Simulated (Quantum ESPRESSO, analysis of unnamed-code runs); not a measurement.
## C (Fd-3m):VN3H (0), modes by finite differences (Quantum ESPRESSO)

Aim: the highest vibrational modes at VN3H in C (Fd-3m), charge 0, from forces under small displacements. Model: a cell of 64 host atoms with 1 site emptied, 3 N put on sites of the host and 1 H added.

Main program and level: Quantum ESPRESSO 7.5; Quantum ESPRESSO plane-wave DFT, LDA, GBRV 1.5 LDA potentials; relaxation and finite-displacement force constants of a defect supercell.

**1. The starting structure**

The cell holds 64 atoms: 60 C, 3 N and 1 H. Its edges and angles: a = 7.064 Å, b = 7.064 Å, c = 7.064 Å, α = 90.0°, β = 90.0°, γ = 90.0°. It derives from C. Nearest the centre at fractional (0.500, 0.500, 0.500): H64 at 0.43 Å, C60 at 1.53 Å, N16 at 1.54 Å, N23 at 1.54 Å, N38 at 1.54 Å, C59 at 2.47 Å, C57 at 2.49 Å, C12 at 2.49 Å.

The host's cell was relaxed beforehand at this level; the supercell's shortest repeat is 7.1 Å, and it is sampled at the zone centre.

**2. Relaxation**

Harmonic modes want a structure without forces; the start is slightly displaced and has no symmetry.

File pw.in:

```
&CONTROL
  calculation = 'relax'
  prefix = 'pwscf'
  outdir = './tmp'
  pseudo_dir = './pseudo'
  tprnfor = .true.
  disk_io = 'low'
  nstep = 90
  forc_conv_thr = 0.00047
  etot_conv_thr = 0.0001
/
&SYSTEM
  ibrav = 0
  nat = 64
  ntyp = 3
  ecutwfc = 45
  ecutrho = 360
  nbnd = 136
  occupations = 'smearing'
  smearing = 'fd'
  degauss = 0.00073499
  nosym = .true.
/
&ELECTRONS
  conv_thr = 6d-08
  electron_maxstep = 100
  mixing_beta = 0.5
/
&IONS
  ion_dynamics = 'bfgs'
/
ATOMIC_SPECIES
C     12.0110 c_lda_v1.2.uspp.F.UPF
N     14.0070 n_lda_v1.2.uspp.F.UPF
H      1.0080 h_lda_v1.4.uspp.F.UPF
CELL_PARAMETERS angstrom
   7.0641525173    0.0000000000    0.0000000000
   0.0000000000    7.0641525173    0.0000000000
   0.0000000000    0.0000000000    7.0641525173
ATOMIC_POSITIONS crystal
C      0.0000026121    0.0006343554   -0.0005821035
C     -0.0018910800    0.2490345534    0.2478943407
C      0.2501277087    0.0028458090    0.2489548502
C      0.2486824855    0.2510401291    0.0007578128
C      0.1252238363    0.1230242470    0.1249378868
C      0.1264764047    0.3721456989    0.3740283001
C      0.3709629494    0.1222617995    0.3710892654
C      0.3745008082    0.3723087080    0.1255760019
C      0.0003328448   -0.0003969286    0.4946559201
C     -0.0011438589    0.2498970132    0.7502406000
C      0.2467509144   -0.0010144599    0.7479222156
C      0.2482825175    0.2522527089    0.4982852833
C      0.1249309435    0.1268779108    0.6237607846
C      0.1247628124    0.3752345592    0.8751354340
C      0.3723987202    0.1251616759    0.8778853215
N      0.3717147977    0.3768248106    0.6252534360
C     -0.0013620963    0.5042476784    0.0016185800
C     -0.0025465664    0.7501582275    0.2512245409
C      0.2495991406    0.5014500896    0.2498587573
C      0.2514168314    0.7530545545   -0.0014346992
C      0.1254313439    0.6240162141    0.1252702414
C      0.1224791147    0.8737699127    0.3745833981
N      0.3769084325    0.6274317609    0.3721896251
C      0.3733126588    0.8763736328    0.1207693019
C     -0.0009834935    0.4997934212    0.5026691418
C      0.0014638781    0.7493051960    0.7492173671
C      0.2494687358    0.5032350577    0.7490911331
C      0.2493551660    0.7507486866    0.4997435564
C      0.1245810873    0.6226343932    0.6249755353
C      0.1240581010    0.8774761522    0.8763867661
C      0.3749487335    0.6264192382    0.8742783220
C      0.3772340819    0.8749885346    0.6262387523
C      0.4972589212    0.0007361394   -0.0035847275
C      0.4956781887    0.2493534747    0.2480890965
C      0.7503483492    0.0047665094    0.2482339215
C      0.7486751201    0.2504361541    0.0010468629
C      0.6246254199    0.1245627282    0.1264916077
N      0.6261039703    0.3728050959    0.3748318666
C      0.8750749280    0.1227609106    0.3755517416
C      0.8731782178    0.3770640835    0.1254092761
C      0.5001896331   -0.0012549878    0.4997481443
C      0.4957579916    0.2475975728    0.7507704529
C      0.7454802072    0.0017976860    0.7462923440
C      0.7516068562    0.2482046742    0.5016541073
C      0.6252780614    0.1217366894    0.6276524387
C      0.6280613166    0.3748602701    0.8744183670
C      0.8746605390    0.1229293645    0.8773327358
C      0.8738472249    0.3748913024    0.6233155168
C      0.4986705983    0.4972868823    0.0026692572
C      0.4996728109    0.7520510350    0.2500282934
C      0.7485255057    0.4993063175    0.2488104071
C      0.7500169003    0.7492031595   -0.0006368529
C      0.6220727387    0.6232867458    0.1285122208
C      0.6235747054    0.8727617405    0.3757162777
C      0.8779881975    0.6219125292    0.3745572253
C      0.8736579015    0.8712606566    0.1265605411
C      0.4999502193    0.7501516994    0.7484025441
C      0.7509656873    0.4988548576    0.7496965598
C      0.7476467224    0.7474177311    0.5028358643
C      0.6239232154    0.6256193532    0.6249282495
C      0.6240632736    0.8739213972    0.8763379155
C      0.8743590152    0.6246784250    0.8750471852
C      0.8774981942    0.8764449949    0.6258124122
H      0.5344503142    0.5327125318    0.5376632290
K_POINTS gamma
```

Command:

```console
> OMP_NUM_THREADS=1 mpirun -n 4 pw.x -in pw.in > pw.out
```

The log of the run:

```text
[shortened: banners, details of potentials and solvers, and blank lines are left out]
     gamma-point specific algorithms are used
     bravais-lattice index     =            0
     lattice parameter (alat)  =      13.3493  a.u.
     unit-cell volume          =    2378.9034 (a.u.)^3
     number of atoms/cell      =           64
     number of atomic types    =            3
     number of electrons       =       256.00
     number of Kohn-Sham states=          136
     kinetic-energy cutoff     =      45.0000  Ry
     charge density cutoff     =     360.0000  Ry
     scf convergence threshold =      6.0E-08
     mixing beta               =       0.5000
     number of iterations used =            8  plain     mixing
     energy convergence thresh.=      1.0E-04
     force convergence thresh. =      4.7E-04
     Exchange-correlation=  SLA  PZ   NOGX NOGC
                           (   1   1   0   0   0   0   0)
     nstep                     =           90
     crystal axes: (cart. coord. in units of alat)
               a(1) = (   1.000000   0.000000   0.000000 )
               a(2) = (   0.000000   1.000000   0.000000 )
               a(3) = (   0.000000   0.000000   1.000000 )
     PseudoPot. # 1 for C  read from file:
     c_lda_v1.2.uspp.F.UPF
     Pseudo is Ultrasoft + core correction, Zval =  4.0
     PseudoPot. # 2 for N  read from file:
     n_lda_v1.2.uspp.F.UPF
     Pseudo is Ultrasoft + core correction, Zval =  5.0
     PseudoPot. # 3 for H  read from file:
     h_lda_v1.4.uspp.F.UPF
     Pseudo is Ultrasoft, Zval =  1.0
     atomic species   valence    mass     pseudopotential
     C                 4.00    12.01100     C ( 1.00)
     N                 5.00    14.00700     N ( 1.00)
     H                 1.00     1.00800     H ( 1.00)
     No symmetry found
     site n.     atom                  positions (alat units)
         1        C      tau(   1) = (   0.0000026   0.0006344  -0.0005821  )
         2        C      tau(   2) = (  -0.0018911   0.2490346   0.2478943  )
         3        C      tau(   3) = (   0.2501277   0.0028458   0.2489549  )
         4        C      tau(   4) = (   0.2486825   0.2510401   0.0007578  )
[...]
number of k points=     1  Fermi-Dirac smearing, width (Ry)=  0.0007
                       cart. coord. in units 2pi/alat
        k(    1) = (   0.0000000   0.0000000   0.0000000), wk =   2.0000000
     Dense  grid:   137277 G-vectors     FFT dimensions: (  81,  81,  81)
     Smooth grid:    48617 G-vectors     FFT dimensions: (  60,  60,  60)
     starting charge     255.9979, renormalised to     256.0000
     Self-consistent Calculation
     iteration #  1     ecut=    45.00 Ry     beta= 0.50
     total energy              =    -752.60792604 Ry
     estimated scf accuracy    <       4.39528501 Ry
     iteration #  2     ecut=    45.00 Ry     beta= 0.50
     total energy              =    -752.53711790 Ry
     estimated scf accuracy    <       0.59452674 Ry
     iteration #  3     ecut=    45.00 Ry     beta= 0.50
     total energy              =    -752.59808560 Ry
     estimated scf accuracy    <       0.01687443 Ry
[...]
estimated scf accuracy    <       0.00000751 Ry
     iteration #  8     ecut=    45.00 Ry     beta= 0.50
     total energy              =    -752.60274403 Ry
     estimated scf accuracy    <       0.00000034 Ry
     iteration #  9     ecut=    45.00 Ry     beta= 0.50
     total energy              =    -752.60274411 Ry
     estimated scf accuracy    <       0.00000017 Ry
     iteration # 10     ecut=    45.00 Ry     beta= 0.50
     End of self-consistent calculation
          k = 0.0000 0.0000 0.0000 (  6075 PWs)   bands (ev):
    -8.4662  -6.4377  -6.4252  -6.2229  -6.1004  -6.0451  -5.9172  -4.5979
    -4.5766  -4.0839  -3.9093  -3.8745  -3.8590  -3.8228  -3.7788  -3.7613
    -3.7198  -3.6705  -3.3317  -2.5788  -2.5588  -2.5024  -2.1572  -0.4051
    -0.3634  -0.3163  -0.2367  -0.0137   0.0288   0.4299   0.4974   0.5645
[...]
the Fermi energy is    14.7787 ev
!    total energy              =    -752.60274420 Ry
     estimated scf accuracy    <          9.3E-09 Ry
     smearing contrib. (-TS)   =       0.00000000 Ry
     internal energy E=F+TS    =    -752.60274420 Ry
     The total energy is F=E-TS. E is the sum of the following terms:
     one-electron contribution =     249.82034706 Ry
     hartree contribution      =      66.93688446 Ry
     xc contribution           =    -238.55549939 Ry
     ewald contribution        =    -830.80447633 Ry
     convergence has been achieved in  10 iterations
     Forces acting on atoms (cartesian axes, Ry/au):
     atom    1 type  1   force =    -0.00969529   -0.03390606    0.01907098
     atom    2 type  1   force =     0.01877972    0.00883238    0.02266863
     atom    3 type  1   force =    -0.03135870   -0.06360867   -0.01487109
     atom    4 type  1   force =    -0.00457678   -0.01682144   -0.00016003
[...]
Total force =     0.501958     Total SCF correction =     0.000174
     BFGS Geometry Optimization
     Energy error            =      2.5E-01 Ry
     Gradient error          =      1.2E-01 Ry/Bohr
     number of scf cycles    =   1
     number of bfgs steps    =   0
     energy             new  =    -752.6027441963 Ry
     new trust radius        =       0.1515004320 bohr
     new conv_thr            =       0.0000000600 Ry
ATOMIC_POSITIONS (crystal)
C               -0.0007236641       -0.0019055548        0.0008465075
C               -0.0004842868        0.2496961891        0.2495924530
C                0.2477786214       -0.0019191305        0.2478408539
C                0.2483396381        0.2497800316        0.0007458248
[...]
Self-consistent Calculation
[...]
k = 0.0000 0.0000 0.0000 (  6075 PWs)   bands (ev):
[...]
the Fermi energy is    14.8520 ev
!    total energy              =    -752.75323516 Ry
[...]
convergence has been achieved in   5 iterations
     Forces acting on atoms (cartesian axes, Ry/au):
[...]
Total force =     0.001232     Total SCF correction =     0.000029
[...]
number of scf cycles    =  11
     number of bfgs steps    =  10
     energy             old  =    -752.7532325119 Ry
     energy             new  =    -752.7532351564 Ry
     CASE: energy            _new < energy            _old
     new trust radius        =       0.0028180798 bohr
[...]
ATOMIC_POSITIONS (crystal)
[...]
Self-consistent Calculation
     iteration #  1     ecut=    45.00 Ry     beta= 0.50
     total energy              =    -752.75323684 Ry
     estimated scf accuracy    <       0.00000067 Ry
     iteration #  2     ecut=    45.00 Ry     beta= 0.50
     total energy              =    -752.75323687 Ry
     estimated scf accuracy    <       0.00000010 Ry
     iteration #  3     ecut=    45.00 Ry     beta= 0.50
     total energy              =    -752.75323681 Ry
     estimated scf accuracy    <       0.00000002 Ry
     iteration #  4     ecut=    45.00 Ry     beta= 0.50
     total energy              =    -752.75323689 Ry
     estimated scf accuracy    <          1.5E-09 Ry
     iteration #  5     ecut=    45.00 Ry     beta= 0.50
     End of self-consistent calculation
          k = 0.0000 0.0000 0.0000 (  6075 PWs)   bands (ev):
    -8.6121  -6.9499  -6.9494  -6.4709  -6.0748  -6.0747  -5.8280  -4.8403
    -4.8402  -4.2274  -3.8663  -3.8662  -3.8487  -3.8243  -3.8242  -3.7352
    -3.6694  -3.6693  -3.3175  -2.6025  -2.5919  -2.5918  -2.2160  -0.3683
    -0.3348  -0.3347  -0.2353  -0.0814  -0.0813   0.3627   0.3628   0.5599
[...]
the Fermi energy is    14.8518 ev
!    total energy              =    -752.75323689 Ry
     estimated scf accuracy    <          2.1E-10 Ry
     smearing contrib. (-TS)   =       0.00000000 Ry
     internal energy E=F+TS    =    -752.75323689 Ry
     The total energy is F=E-TS. E is the sum of the following terms:
     one-electron contribution =     243.31824079 Ry
     hartree contribution      =      69.91839255 Ry
     xc contribution           =    -238.82855005 Ry
     ewald contribution        =    -827.16132018 Ry
     convergence has been achieved in   5 iterations
     Forces acting on atoms (cartesian axes, Ry/au):
     atom    1 type  1   force =     0.00009053    0.00009595    0.00009200
     atom    2 type  1   force =    -0.00005894   -0.00007176   -0.00002501
     atom    3 type  1   force =    -0.00003086   -0.00005578   -0.00005648
     atom    4 type  1   force =    -0.00005767   -0.00006293   -0.00005597
[...]
Total force =     0.000967     Total SCF correction =     0.000020
     Energy error            =      1.7E-06 Ry
     Gradient error          =      2.9E-04 Ry/Bohr
     bfgs converged in  12 scf cycles and  11 bfgs steps
     (criteria: energy <  1.0E-04 Ry, force <  4.7E-04 Ry/Bohr)
     End of BFGS Geometry Optimization
     Final energy             =    -752.7532368852 Ry
Begin final coordinates
ATOMIC_POSITIONS (crystal)
C               -0.0009050082       -0.0003796260       -0.0003435141
C                0.0012903985        0.2502720670        0.2503079720
C                0.2497454945        0.0018091353        0.2503132129
C                0.2497543831        0.2502704846        0.0018525943
[...]
End final coordinates
   JOB DONE.
```

It took 67 s on 4 MPI ranks of Arm Neoverse V1, shared host; peak memory 0.56 GiB.

Relaxation path:

```
step  energy less that of the first step (eV)
   0                                   0.0000
   1                                  -1.5934
   2                                  -1.9509
   3                                  -2.0274
   4                                  -2.0420
   5                                  -2.0458
   6                                  -2.0469
   7                                  -2.0473
   8                                  -2.0474
   9                                  -2.0475
  10                                  -2.0475
  11                                  -2.0476
```

The atoms that moved most (Å):

```
atom      dx      dy      dz  length
 N16  -0.066  -0.099   0.083   0.145
 N23  -0.103   0.067  -0.065   0.139
 N38   0.073  -0.070  -0.084   0.131
 H64   0.060   0.074   0.043   0.104
 C60   0.054   0.046   0.052   0.088
  C7   0.041   0.040   0.044   0.072
 C34   0.064   0.012   0.021   0.068
 C27   0.004  -0.061   0.001   0.061
```

First to last step the energy falls by 2.048 eV; the largest move, 0.14 Å, is that of N16.

**3. Displaced atoms**

Forces at +u and −u give one row of force constants by a central difference; the threshold is tighter, since small differences of forces are read.

5 atoms, those nearest to the centre (N16, N23, N38, C60 and H64) are moved by ±0.015 Å along x, y and z, one at a time: 30 runs. The first:

File pw.in:

```
&CONTROL
  calculation = 'scf'
  prefix = 'pwscf'
  outdir = './tmp'
  pseudo_dir = './pseudo'
  tprnfor = .true.
  disk_io = 'low'
/
&SYSTEM
  ibrav = 0
  nat = 64
  ntyp = 3
  ecutwfc = 45
  ecutrho = 360
  nbnd = 136
  occupations = 'smearing'
  smearing = 'fd'
  degauss = 0.00073499
  nosym = .true.
/
&ELECTRONS
  conv_thr = 1d-09
  electron_maxstep = 100
  mixing_beta = 0.5
  startingpot = 'file'
  startingwfc = 'file'
/
ATOMIC_SPECIES
C     12.0110 c_lda_v1.2.uspp.F.UPF
N     14.0070 n_lda_v1.2.uspp.F.UPF
H      1.0080 h_lda_v1.4.uspp.F.UPF
CELL_PARAMETERS angstrom
   7.0641525173    0.0000000000    0.0000000000
   0.0000000000    7.0641525173    0.0000000000
   0.0000000000    0.0000000000    7.0641525173
ATOMIC_POSITIONS crystal
C     -0.0009050082   -0.0003796260   -0.0003435141
C      0.0012903985    0.2502720670    0.2503079720
[... 13 atom lines left out ...]
N      0.3644860414    0.3628694264    0.6369850413
[... 6 atom lines left out ...]
N      0.3623873366    0.6369224373    0.3629628121
[... 10 atom lines left out ...]
C      0.5047329481    0.2510081734    0.2510338668
[... 3 atom lines left out ...]
N      0.6364185759    0.3629146599    0.3629226620
[... 21 atom lines left out ...]
C      0.6316315877    0.6321108028    0.6322340448
[... 3 atom lines left out ...]
H      0.5429236596    0.5431697925    0.5436830427
K_POINTS gamma
```

The log of the run:

```text
[shortened: banners, details of potentials and solvers, and blank lines are left out]
[banner, memory and clock lines left out]
     gamma-point specific algorithms are used
     bravais-lattice index     =            0
     lattice parameter (alat)  =      13.3493  a.u.
     unit-cell volume          =    2378.9034 (a.u.)^3
     number of atoms/cell      =           64
     number of atomic types    =            3
     number of electrons       =       256.00
     number of Kohn-Sham states=          136
     kinetic-energy cutoff     =      45.0000  Ry
     charge density cutoff     =     360.0000  Ry
     scf convergence threshold =      1.0E-09
     mixing beta               =       0.5000
     number of iterations used =            8  plain     mixing
     Exchange-correlation=  SLA  PZ   NOGX NOGC
                           (   1   1   0   0   0   0   0)
     crystal axes: (cart. coord. in units of alat)
               a(1) = (   1.000000   0.000000   0.000000 )
[...]
The initial density is read from file :
     ./tmp/pwscf.save/charge-density
     Self-consistent Calculation
     iteration #  1     ecut=    45.00 Ry     beta= 0.50
     total energy              =    -752.74902096 Ry
     estimated scf accuracy    <       0.01608033 Ry
     iteration #  2     ecut=    45.00 Ry     beta= 0.50
[...]
total energy              =    -752.75289907 Ry
     estimated scf accuracy    <          4.0E-09 Ry
     iteration #  9     ecut=    45.00 Ry     beta= 0.50
[...]
k = 0.0000 0.0000 0.0000 (  6075 PWs)   bands (ev):
    -8.6099  -6.9504  -6.9379  -6.4676  -6.0748  -6.0744  -5.8288  -4.8409
[...]
the Fermi energy is    14.8520 ev
!    total energy              =    -752.75289907 Ry
     estimated scf accuracy    <          7.0E-10 Ry
[...]
convergence has been achieved in   9 iterations
     Forces acting on atoms (cartesian axes, Ry/au):
     atom    1 type  1   force =     0.00007011    0.00012679    0.00005789
[...]
Total force =     0.027846     Total SCF correction =     0.000061
```

It took 8.1 s on 4 MPI ranks; peak memory 0.56 GiB; 32 s of CPU time.

Force on H64 when it is itself moved (eV/Å):

```
move       Fx       Fy       Fz
  −x   0.2272   0.1460   0.1311
  +x  -0.2340  -0.1405  -0.1547
  −y   0.1372   0.2366   0.1313
  +y  -0.1493  -0.2259  -0.1549
  −z   0.1369   0.1458   0.2211
  +z  -0.1489  -0.1403  -0.2393
```

The 30 runs took 3.9 min together.

**4. The modes**

The force constants among the moved atoms are symmetrised, corrected on the diagonal by the sum over all atoms, weighted by the masses and diagonalised.

Frequencies (cm⁻¹): 680, 680, 715, 865, 950, 954, 954, 973, 974, 982, 998, 999, 1313, 1314, 3158.

The highest, neighbours within 1.3 cm⁻¹ together:

```
mode (cm⁻¹)  modes  mostly on  share
       3158      1        H64   0.93
       1314      2        H64   0.80
        998      2        C60   0.56
        982      1  3 N atoms   0.97
        973      2  3 N atoms   0.98
        954      2  3 N atoms   0.73
        950      1  3 N atoms   1.00
        865      1        C60   0.85
```

With one mass changed (modes that lie mostly on that atom and can be followed):

```
atom  new mass (u)  mode (cm⁻¹)  with the new mass (cm⁻¹)  old over new
 H64         2.014         3158                      2320         1.361
```

**5. Results**

| Property | Result |
| --- | --- |
| atoms displaced | 5 |
| highest modes | 3158, 1314 (2 modes), 998 (2 modes), 982 cm⁻¹ |
| highest mode lies on | H64, share 0.93 |

What this shows: The highest mode lies at 3158 cm⁻¹, with a share of 0.93 on H64. In the relaxed cell the nearest neighbours of H64 are C60 at 1.09 Å, N16 at 1.92 Å and N38 at 1.92 Å. A mass of 2.01 u on H64 moves the 3158 cm⁻¹ mode to 2320 cm⁻¹, a ratio of 1.361 against 1.414 for the atom alone on a fixed wall. The host's spectrum isn't part of this session; modes inside it are discrete here only because the other atoms are held. The runs told in this session's steps took 5 min of wall time together, on 4 MPI ranks. Limits: harmonic modes at zero temperature, one cell at the zone centre, and LDA's own bond lengths, which move frequencies by a few per cent; hydrogen in a bridge or a short hydrogen bond is strongly anharmonic, and modes on the outer displaced atoms depend on the cut.

[Logs are printed without paths, hosts, clocks, repeated set-up lines and the standing remarks that a program may print on its own settings, such as how far it seeks lower states.]

[Hosts, paths, dates, database ids (printed as entryN), source tags and the programs' standing remarks are cut or masked in the printed files.]
